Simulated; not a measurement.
Computed results, one entry a study.

```cif
data_ag
_symmetry_space_group_name_H-M 'P 1'
_symmetry_Int_Tables_number 1
_cell_length_a 2.8894
_cell_length_b 2.8894
_cell_length_c 63.6982
_cell_angle_alpha 90.000
_cell_angle_beta 90.000
_cell_angle_gamma 90.000
_cell_volume 531.79
loop_
_atom_site_label
_atom_site_type_symbol
_atom_site_fract_x
_atom_site_fract_y
_atom_site_fract_z
_atom_site_occupancy
Ag1 Ag 0.00000 0.00000 0.10989 1
Ag2 Ag 0.50000 0.50000 0.14197 1
Ag3 Ag 0.00000 0.00000 0.17404 1
Ag4 Ag 0.50000 0.50000 0.20612 1
Ag5 Ag 0.00000 0.00000 0.23819 1
Ag6 Ag 0.50000 0.50000 0.27027 1
Ag7 Ag 0.00000 0.00000 0.30234 1
Ag8 Ag 0.50000 0.50000 0.33442 1
Ag9 Ag 0.00000 0.00000 0.36649 1
Ag10 Ag 0.50000 0.50000 0.39857 1
Ag11 Ag 0.00000 0.00000 0.43064 1
Ag12 Ag 0.50000 0.50000 0.46271 1
Ag13 Ag 0.50000 0.50000 0.53729 1
Ag14 Ag 0.00000 0.00000 0.56936 1
Ag15 Ag 0.50000 0.50000 0.60143 1
Ag16 Ag 0.00000 0.00000 0.63351 1
Ag17 Ag 0.50000 0.50000 0.66558 1
Ag18 Ag 0.00000 0.00000 0.69766 1
Ag19 Ag 0.50000 0.50000 0.72973 1
Ag20 Ag 0.00000 0.00000 0.76181 1
Ag21 Ag 0.50000 0.50000 0.79388 1
Ag22 Ag 0.00000 0.00000 0.82596 1
Ag23 Ag 0.50000 0.50000 0.85803 1
Ag24 Ag 0.00000 0.00000 0.89011 1
_calc_subject 'Current across vacuum gaps: Ag(100) / 4.75 Å vacuum / Ag(100) and others'
_calc_method 'plane-wave DFT, PBE, PAW files; density and current solved under bias between two reservoirs (Landauer), atoms on ideal sites; PAW set soft_1'
_calc_program 'unnamed code'
_calc_settings_of_one_run 'cutoff 420 eV, 7×7×1 k-mesh, Fermi-Dirac occupations, smearing width 0.1 eV, left face Ag(100), right face Ag(100), gap 4.75 A, plane to plane, PAW set soft 1'
_calc_cost '3 runs, 8.3 min in all on 4 threads of Intel Xeon Platinum 8375C at 2.90GHz (Ice Lake), shared host (the runs of this entry)'
_calc_notes 'The program’s warnings: xc potential rough in thin density. On every other k-point the current at 3.25 Å differs by up to 4.9 % (at 0.6 V), a sign, though no proof, that the mesh serves.'
_calc_i_v_at_0p6_v_gap_3p25_a '0.5981 G0 per cell'
_calc_i_v_at_0p6_v_gap_4p75_a '0.1036 G0 per cell'
_calc_i_v_at_0p6_v_gap_6p5_a '0.004685 G0 per cell'
_calc_decay_constant_beta_over_all_gaps '1.50 Å⁻¹'
_calc_decay_constant_beta_between_the_two_widest_gaps '1.77 Å⁻¹'
_calc_apparent_barrier_2beta_2_8m_from_the_widest_gaps '2.98 eV'
```

[Logs are printed without paths, hosts, clocks, repeated set-up lines and the standing remarks that a program may print on its own settings, such as how far it seeks lower states.]

[Hosts, paths, dates, database ids (printed as entryN), source tags and the programs' standing remarks are cut or masked in the printed files.]
